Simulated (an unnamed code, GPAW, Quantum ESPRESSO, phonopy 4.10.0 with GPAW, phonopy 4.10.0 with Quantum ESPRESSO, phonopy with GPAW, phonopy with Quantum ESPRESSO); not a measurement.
# TlH3 (Pm-3m): modes at Γ in several programs, part 3 of 3

Aim: the zone-centre modes of TlH3 (Pm-3m) from the forces on displaced atoms, in more than one program.

unnamed code; DFT LDA, scalar-relativistic, plane waves, PAW (first level; the others are named where they enter).

So far, highest optical zone-centre mode (no LO-TO term) (cm⁻¹): step 6 (reference phonons by linear response, LDA) 1486; step 9 (force constants by phonopy, GPAW LDA (own cell)) 1483.

The structure was built from a prototype and need not be the compound's stable phase.

### 12. Displaced cells, Quantum ESPRESSO LDA (own cell)

Level of this step: DFT LDA, scalar-relativistic, plane waves, PseudoDojo norm-conserving pseudopotentials (Quantum ESPRESSO).

File forces.py:

```python
import os
import numpy as np
from ase.io import read, write
from ase.calculators.espresso import Espresso, EspressoProfile
from glob import glob

def calculator(label):
    return Espresso(profile=EspressoProfile(command='mpirun -n 2 pw.x -nk 2', pseudo_dir=os.path.abspath('pseudo')), directory=label,
                    pseudopotentials={'Tl': 'Tl.upf', 'H': 'H.upf'}, kpts=(12, 12, 12),
                    input_data=dict(ecutwfc=62.0, ecutrho=248.0, occupations='smearing', smearing='fd', degauss=0.00735, conv_thr=1e-10,
                                    mixing_beta=0.7, electron_maxstep=200, tprnfor=True, tstress=False))

forces = []
for name in sorted(glob('POSCAR-*')):
    atoms = read(name, format='vasp')
    atoms.calc = calculator(name.replace('POSCAR', 'disp'))
    forces.append(atoms.get_forces())
    print(name, 'energy', round(atoms.get_potential_energy(), 6), 'eV  largest force', round(float(abs(forces[-1]).max()), 5), 'eV/A', flush=True)
np.save('forces.npy', np.array(forces))
```

File POSCAR:

```
Tl H 
 1.0000000000000000
     3.8595706000000001    0.0000000000000000    0.0000000000000000
     0.0000000000000000    3.8595706000000001    0.0000000000000000
     0.0000000000000000    0.0000000000000000    3.8595706000000001
 Tl  H  
   1   3
Direct
  0.0000000000000000  0.0000000000000000  0.0000000000000000
  0.5000000000000000  0.0000000000000000  0.0000000000000000
  0.0000000000000000  0.5000000000000000  0.0000000000000000
  0.0000000000000000  0.0000000000000000  0.5000000000000000
```

File displace.py:

```python
import phonopy
from phonopy.interface.calculator import read_crystal_structure, write_supercells_with_displacements

cell, info = read_crystal_structure('POSCAR', interface_mode='vasp')
ph = phonopy.Phonopy(cell, supercell_matrix=[1, 1, 1], primitive_matrix='P')
ph.generate_displacements(distance=0.02)
write_supercells_with_displacements('vasp', ph.supercell, ph.supercells_with_displacements)
ph.save('phonopy_disp.yaml')
print(len(ph.supercells_with_displacements), 'displaced supercells of', len(ph.supercell), 'atoms')
```

Run with:

```console
$ python displace.py
$ python forces.py
```

Log:

```text
POSCAR-001 energy -1695.848388 eV  largest force 0.11476 eV/A
POSCAR-002 energy -1695.84863 eV  largest force 0.11142 eV/A
```

The largest force component is 0.11 eV/Å.

### 13. Force constants by phonopy, Quantum ESPRESSO LDA (own cell)

File phonons.py:

```python
import numpy as np
import phonopy

ph = phonopy.load('phonopy_disp.yaml', produce_fc=False, is_nac=False)
f = np.load('forces.npy')
ph.forces = f - f.mean(axis=1, keepdims=True)
ph.produce_force_constants()
ph.symmetrize_force_constants()
ph.run_qpoints([[0, 0, 0]])
print('THz', np.round(ph.qpoints.frequencies[0], 3))
ph.set_irreps([0, 0, 0], degeneracy_tolerance=0.05)
ph.show_irreps()
```

Run with:

```console
$ python phonons.py
```

Log:

```text
THz [-0.    -0.     0.    12.925 12.925 12.925 13.343 13.343 13.343 44.645
 44.645 44.645]

-------------------------------
  Irreducible representations
-------------------------------
q-point: [0. 0. 0.]
Point group: m-3m
Point group at q-point: m-3m

Original rotation matrices:

     1         2         3         4         5         6
 --------  --------  --------  --------  --------  --------
  1  0  0  -1  0  0   0 -1  0   0  1  0  -1  0  0   1  0  0
  0  1  0   0 -1  0   1  0  0  -1  0  0   0 -1  0   0  1  0
  0  0  1   0  0 -1   0  0  1   0  0 -1   0  0  1   0  0 -1

     7         8         9        10        11        12
 --------  --------  --------  --------  --------  --------
  0  1  0   0 -1  0   1  0  0  -1  0  0   0 -1  0   0  1  0
 -1  0  0   1  0  0   0 -1  0   0  1  0  -1  0  0   1  0  0
  0  0  1   0  0 -1   0  0 -1   0  0  1   0  0 -1   0  0  1

    13        14        15        16        17        18
 --------  --------  --------  --------  --------  --------
 -1  0  0   1  0  0   0  1  0   0 -1  0   0  0  1   0  0 -1
  0  1  0   0 -1  0   1  0  0  -1  0  0   1  0  0  -1  0  0
  0  0 -1   0  0  1   0  0 -1   0  0  1   0  1  0   0 -1  0

    19        20        21        22        23        24
 --------  --------  --------  --------  --------  --------
  0  0  1   0  0 -1   0  0  1   0  0 -1   0  0  1   0  0 -1
  0 -1  0   0  1  0  -1  0  0   1  0  0   0  1  0   0 -1  0
  1  0  0  -1  0  0   0 -1  0   0  1  0  -1  0  0   1  0  0

    25        26        27        28        29        30
 --------  --------  --------  --------  --------  --------
  0  0 -1   0  0  1   0  0 -1   0  0  1   0  0 -1   0  0  1
  1  0  0  -1  0  0   0 -1  0   0  1  0  -1  0  0   1  0  0
  0 -1  0   0  1  0  -1  0  0   1  0  0   0  1  0   0 -1  0

    31        32        33        34        35        36
 --------  --------  --------  --------  --------  --------
  0  0 -1   0  0  1   0  1  0   0 -1  0   1  0  0  -1  0  0
[...]
37        38        39        40        41        42
 --------  --------  --------  --------  --------  --------
[...]
43        44        45        46        47        48
 --------  --------  --------  --------  --------  --------
[...]
Transformation matrix:

 1.000  0.000  0.000
 0.000  1.000  0.000
 0.000  0.000  1.000

Rotation matrices after transformation matrix:

     E         i        C4        S4       C4^2       sgh
 --------  --------  --------  --------  --------  --------
[...]
C4        S4       C4^2       sgh       C2        sgd
 --------  --------  --------  --------  --------  --------
[...]
C4^2       sgh       C2        sgd       C3        S6
 --------  --------  --------  --------  --------  --------
[...]
C2        sgd       C3        S6        C4        S4
 --------  --------  --------  --------  --------  --------
[...]
C3        S6        C2        sgd       C3        S6
 --------  --------  --------  --------  --------  --------
[...]
C4        S4        C3        S6        C4        S4
 --------  --------  --------  --------  --------  --------
[...]
0  1  0   0 -1  0   0  0  1   0  0 -1   0  0  1   0  0 -1
  1  0  0  -1  0  0   1  0  0  -1  0  0   0 -1  0   0  1  0

    C3        S6        C2        sgd       C3        S6
 --------  --------  --------  --------  --------  --------
  0 -1  0   0  1  0  -1  0  0   1  0  0   0 -1  0   0  1  0
  0  0  1   0  0 -1   0  0  1   0  0 -1   0  0 -1   0  0  1
 -1  0  0   1  0  0   0  1  0   0 -1  0   1  0  0  -1  0  0

    C2        sgd       C3        S6        C4        S4
 --------  --------  --------  --------  --------  --------
 -1  0  0   1  0  0   0  1  0   0 -1  0   1  0  0  -1  0  0
  0  0 -1   0  0  1   0  0 -1   0  0  1   0  0 -1   0  0  1
  0 -1  0   0  1  0  -1  0  0   1  0  0   0  1  0   0 -1  0

Character table:

  1 (  -0.000): T1u
    ( 3,   0.0) ( 3, 180.0) ( 1,   0.0) ( 1, 180.0) ( 1, 180.0) ( 1,   0.0)
    ( 1,   0.0) ( 1, 180.0) ( 1, 180.0) ( 1,   0.0) ( 1, 180.0) ( 1,   0.0)
    ( 1, 180.0) ( 1,   0.0) ( 1, 180.0) ( 1,   0.0) ( 0,   0.0) ( 0,   0.0)
    ( 1, 180.0) ( 1,   0.0) ( 0,   0.0) ( 0,   0.0) ( 1,   0.0) ( 1, 180.0)
    ( 0,   0.0) ( 0,   0.0) ( 1, 180.0) ( 1,   0.0) ( 0,   0.0) ( 0,   0.0)
    ( 1,   0.0) ( 1, 180.0) ( 0,   0.0) ( 0,   0.0) ( 1,   0.0) ( 1, 180.0)
    ( 0,   0.0) ( 0,   0.0) ( 1, 180.0) ( 1,   0.0) ( 0,   0.0) ( 0,   0.0)
    ( 1, 180.0) ( 1,   0.0) ( 0,   0.0) ( 0,   0.0) ( 1,   0.0) ( 1, 180.0)

  4 (  12.925): T1u
    ( 3,   0.0) ( 3, 180.0) ( 1,   0.0) ( 1, 180.0) ( 1, 180.0) ( 1,   0.0)
    ( 1,   0.0) ( 1, 180.0) ( 1, 180.0) ( 1,   0.0) ( 1, 180.0) ( 1,   0.0)
    ( 1, 180.0) ( 1,   0.0) ( 1, 180.0) ( 1,   0.0) ( 0,   0.0) ( 0,   0.0)
    ( 1, 180.0) ( 1,   0.0) ( 0,   0.0) ( 0,   0.0) ( 1,   0.0) ( 1, 180.0)
    ( 0,   0.0) ( 0,   0.0) ( 1, 180.0) ( 1,   0.0) ( 0,   0.0) ( 0,   0.0)
    ( 1,   0.0) ( 1, 180.0) ( 0,   0.0) ( 0,   0.0) ( 1,   0.0) ( 1, 180.0)
    ( 0,   0.0) ( 0,   0.0) ( 1, 180.0) ( 1,   0.0) ( 0,   0.0) ( 0,   0.0)
    ( 1, 180.0) ( 1,   0.0) ( 0,   0.0) ( 0,   0.0) ( 1,   0.0) ( 1, 180.0)

  7 (  13.343): T2u
[...]
10 (  44.645): T1u
    ( 3,   0.0) ( 3, 180.0) ( 1,   0.0) ( 1, 180.0) ( 1, 180.0) ( 1,   0.0)
    ( 1,   0.0) ( 1, 180.0) ( 1, 180.0) ( 1,   0.0) ( 1, 180.0) ( 1,   0.0)
    ( 1, 180.0) ( 1,   0.0) ( 1, 180.0) ( 1,   0.0) ( 0,   0.0) ( 0,   0.0)
    ( 1, 180.0) ( 1,   0.0) ( 0,   0.0) ( 0,   0.0) ( 1,   0.0) ( 1, 180.0)
    ( 0,   0.0) ( 0,   0.0) ( 1, 180.0) ( 1,   0.0) ( 0,   0.0) ( 0,   0.0)
    ( 1,   0.0) ( 1, 180.0) ( 0,   0.0) ( 0,   0.0) ( 1,   0.0) ( 1, 180.0)
    ( 0,   0.0) ( 0,   0.0) ( 1, 180.0) ( 1,   0.0) ( 0,   0.0) ( 0,   0.0)
    ( 1, 180.0) ( 1,   0.0) ( 0,   0.0) ( 0,   0.0) ( 1,   0.0) ( 1, 180.0)
```

Numbers from this step:

* highest optical zone-centre mode (no LO-TO term): 1489 cm⁻¹
* lowest optical zone-centre mode: 431.1 cm⁻¹

No LO-TO term; unit eigenvectors of the mass-weighted matrix. Modes at Γ, with each element's share of the kinetic energy:

```
mode  frequency (cm⁻¹)  symmetry  Tl %  H %
   1               0.0       T1u    99    1
   2               0.0       T1u    99    1
   3               0.0       T1u    99    1
   4             431.1       T1u     1   99
   5             431.1       T1u     1   99
   6             431.1       T1u     1   99
   7             445.1       T2u     0  100
   8             445.1       T2u     0  100
   9             445.1       T2u     0  100
  10            1489.2       T1u     0  100
  11            1489.2       T1u     0  100
  12            1489.2       T1u     0  100
```

The highest optical mode goes from 1486 cm⁻¹ in the first level to 1489 cm⁻¹, in a cell 0.1 % smaller, which alone would push it that way.

### 14. Side by side: unnamed-code LDA and Quantum ESPRESSO LDA PseudoDojo 62 (own cell)

Numbers from this step:

```yaml
root_mean_square_difference: 3.18 cm⁻¹
largest_difference: 3.6 cm⁻¹
```

Optical modes, paired by symmetry label. Frequencies side by side, by row:

```
q (reciprocal lattice)  mode  unnamed LDA (cm⁻¹)  Quantum ESPRESSO LDA PseudoDojo 62 (own cell) (cm⁻¹)
                 0 0 0     4                434                                                 431.1
                 0 0 0     5                434                                                 431.1
                 0 0 0     6                434                                                 431.1
                 0 0 0     7              448.7                                                 445.1
                 0 0 0     8              448.7                                                 445.1
                 0 0 0     9              448.7                                                 445.1
                 0 0 0    10               1486                                                  1489
                 0 0 0    11               1486                                                  1489
                 0 0 0    12               1486                                                  1489
```

The largest difference on the solved modes is 3.6 cm⁻¹, 0.24 % of the first level's highest frequency, on a mode that goes from 449 to 445 cm⁻¹.

### 15. Forces on displaced atoms, GPAW LDA szp(dzp)

Atomic orbitals (szp(dzp)) on a grid make a smaller and less complete basis than plane waves.

This step: DFT LDA, scalar-relativistic, numerical atomic orbitals (szp(dzp)), GPAW PAW setups (GPAW 26.7.0).

File forces.py:

```python
import os
import numpy as np
from ase.io import read, write
from gpaw import GPAW, FermiDirac
from glob import glob
from ase.parallel import parprint, world

def calculator(label):
    return GPAW(mode='lcao', basis='szp(dzp)', h=0.14, xc='LDA', kpts={'size': (12, 12, 12), 'gamma': True},
                occupations=FermiDirac(0.1), convergence={'density': 1e-7}, maxiter=200, txt=label + '.txt')

forces = []
for name in sorted(glob('POSCAR-*')):
    atoms = read(name, format='vasp')
    atoms.calc = calculator(name.replace('POSCAR', 'disp'))
    forces.append(atoms.get_forces())
    parprint(name, 'energy', round(atoms.get_potential_energy(), 6), 'eV  largest force', round(float(abs(forces[-1]).max()), 5), 'eV/A', flush=True)
if world.rank == 0:
    np.save('forces.npy', np.array(forces))
```

File POSCAR:

```
Tl H 
 1.0000000000000000
     3.8609965203000001    0.0000000000000000    0.0000000000000000
     0.0000000000000000    3.8609965203000001    0.0000000000000000
     0.0000000000000000    0.0000000000000000    3.8609965203000001
 Tl  H  
   1   3
Direct
  0.0000000000000000  0.0000000000000000  0.0000000000000000
  0.5000000000000000  0.0000000000000000  0.0000000000000000
  0.0000000000000000  0.5000000000000000  0.0000000000000000
  0.0000000000000000  0.0000000000000000  0.5000000000000000
```

displace.py is that of step 12.

Run with:

```console
$ python displace.py
$ mpirun -n 2 gpaw python forces.py
```

Log:

```text
POSCAR-001 energy -10.412915 eV  largest force 0.10643 eV/A
```

The run was cut off at its time limit.

The time allotted to this level ran out, so this level gives no phonons.

### 16. Forces on displaced atoms: a cutoff far too low

One setting is spoiled on purpose, to see what the program and the frequencies make of it.

This step: DFT LDA, scalar-relativistic, plane waves, GPAW PAW setups (GPAW 26.7.0).

Changes to forces.py since step 15:

```diff
@@ -3,3 +3,3 @@
 from ase.io import read, write
-from gpaw import GPAW, FermiDirac
+from gpaw import GPAW, PW, FermiDirac
 from glob import glob
@@ -8,4 +8,4 @@
 def calculator(label):
-    return GPAW(mode='lcao', basis='szp(dzp)', h=0.14, xc='LDA', kpts={'size': (12, 12, 12), 'gamma': True},
-                occupations=FermiDirac(0.1), convergence={'density': 1e-7}, maxiter=200, txt=label + '.txt')
+    return GPAW(mode=PW(120), xc='LDA', kpts={'size': (12, 12, 12), 'gamma': True}, occupations=FermiDirac(0.1),
+                convergence={'forces': 1e-4, 'density': 1e-7}, maxiter=200, txt=label + '.txt')
```

POSCAR is that of step 15.

displace.py is that of step 15.

Log:

```text
POSCAR-001 energy 22.079377 eV  largest force 0.07376 eV/A
POSCAR-002 energy 22.08089 eV  largest force 0.15677 eV/A
```

The program raised no error, yet the settings are not those of a careful run.

The fault: a cutoff far too low.

The basis can't describe the potentials; the cutoff belongs at or above the value recommended for the files.

### 17. From forces to phonons: a cutoff far too low

phonons.py is that of step 13.

Run with:

```console
$ python phonons.py
```

Log:

```text
THz [-0.     0.     0.     8.709  8.709  8.709 44.6   44.6   44.6   55.186
 55.186 55.186]

-------------------------------
  Irreducible representations
-------------------------------
q-point: [0. 0. 0.]
Point group: m-3m
Point group at q-point: m-3m

Original rotation matrices:

     1         2         3         4         5         6
 --------  --------  --------  --------  --------  --------
  1  0  0  -1  0  0   0 -1  0   0  1  0  -1  0  0   1  0  0
  0  1  0   0 -1  0   1  0  0  -1  0  0   0 -1  0   0  1  0
  0  0  1   0  0 -1   0  0  1   0  0 -1   0  0  1   0  0 -1

     7         8         9        10        11        12
 --------  --------  --------  --------  --------  --------
[...]
13        14        15        16        17        18
 --------  --------  --------  --------  --------  --------
[...]
37        38        39        40        41        42
[...]
43        44        45        46        47        48
[...]
Transformation matrix:

 1.000  0.000  0.000
 0.000  1.000  0.000
 0.000  0.000  1.000
[...]
C4^2       sgh       C2        sgd       C3        S6
[...]
C2        sgd       C3        S6        C4        S4
[...]
C3        S6        C2        sgd       C3        S6
[...]
C4        S4        C3        S6        C4        S4
[...]
C3        S6        C2        sgd       C3        S6
 --------  --------  --------  --------  --------  --------
[...]
C2        sgd       C3        S6        C4        S4
 --------  --------  --------  --------  --------  --------
[...]
0  0 -1   0  0  1   0  0 -1   0  0  1   0  0 -1   0  0  1
  0 -1  0   0  1  0  -1  0  0   1  0  0   0  1  0   0 -1  0

Character table:

  1 (   0.000): T1u
    ( 3,   0.0) ( 3, 180.0) ( 1,   0.0) ( 1, 180.0) ( 1, 180.0) ( 1,   0.0)
    ( 1,   0.0) ( 1, 180.0) ( 1, 180.0) ( 1,   0.0) ( 1, 180.0) ( 1,   0.0)
    ( 1, 180.0) ( 1,   0.0) ( 1, 180.0) ( 1,   0.0) ( 0,   0.0) ( 0,   0.0)
[...]
4 (   8.709): T1u
[...]
7 (  44.600): T2u
[...]
10 (  55.186): T1u
[...]
( 0,   0.0) ( 0,   0.0) ( 1, 180.0) ( 1,   0.0) ( 0,   0.0) ( 0,   0.0)
    ( 1, 180.0) ( 1,   0.0) ( 0,   0.0) ( 0,   0.0) ( 1,   0.0) ( 1, 180.0)
```

The program raised no error, yet the settings are not those of a careful run.

The fault: a cutoff far too low; the solved modes run from 290 to 1841 cm⁻¹, where the sound run of this level has 437 to 1483 cm⁻¹, in its own cell.

The basis can't describe the potentials; the cutoff belongs at or above the value recommended for the files.

### 18. All levels side by side

Results are set side by side.

Optical modes at the zone centre, no LO-TO term. Levels:

```
                                        level  volume (Å³/atom)  highest (cm⁻¹)  median (cm⁻¹)  lowest optical (cm⁻¹)  imaginary modes  CPU time (s)
                                  unnamed LDA             14.39            1486          448.7                    434                0          57.2
                      GPAW LDA 400 (own cell)              14.3            1482          445.7                  437.3                0             -
Quantum ESPRESSO LDA PseudoDojo 62 (own cell)             14.37            1489          445.1                  431.1                0             -
```

The highest mode spans 1482.5 to 1489.2 cm⁻¹ over the rows.

### 19. Summary of results

| Property | Result |
| --- | --- |
| space group after relaxation | Pm-3m |
| volume per atom | 14.4 Å³ |
| highest and lowest optical mode, unnamed-code LDA | 1486 and 434 cm⁻¹ |
| highest and lowest optical mode, GPAW LDA 400 (own cell) | 1482 and 437 cm⁻¹ |
| highest and lowest optical mode, Quantum ESPRESSO LDA PseudoDojo 62 (own cell) | 1489 and 431 cm⁻¹ |
| highest optical zone-centre mode (no LO-TO term) (first level) | 1486 cm⁻¹ |

**Reading.** With unnamed-code LDA the optical modes of TlH3 at the zone centre run from 434 to 1486 cm⁻¹, so it is stable at Γ. Each in its own relaxed cell, Quantum ESPRESSO LDA PseudoDojo 62 misses unnamed-code LDA by 0.21 %, and GPAW LDA 400, the farthest, misses it by 0.23 % of its highest frequency (root mean square). GPAW LDA 400 (own cell) and Quantum ESPRESSO LDA PseudoDojo 62 (own cell) stand 0.36 % apart by the same measure. No phonons were obtained from GPAW LDA szp(dzp). No row of the table has an imaginary mode at the zone centre; other wavevectors were not solved. These are harmonic frequencies at zero temperature: anharmonic shifts and linewidths and thermal expansion are left out. Spin-orbit coupling is left out, which can matter for the heavy elements here. In a metal the frequencies hang on the k mesh and the smearing, most of all near Kohn anomalies. The structure is a hypothetical one, built on a prototype. The electrons are smeared by 0.1 eV in the forces, which acts like an electron temperature; in a metal or semimetal, modes can move by several per cent with it and with the k mesh.

[Host names and launcher messages were left out of these logs when they were recorded.]

[Logs are printed without paths, hosts, clocks, repeated set-up lines and the standing remarks that a program may print on its own settings, such as how far it seeks lower states.]

[Hosts, paths, dates, database ids (printed as entryN), source tags and the programs' standing remarks are cut or masked in the printed files.]

[This study's Quantum ESPRESSO runs used version 7.5.]
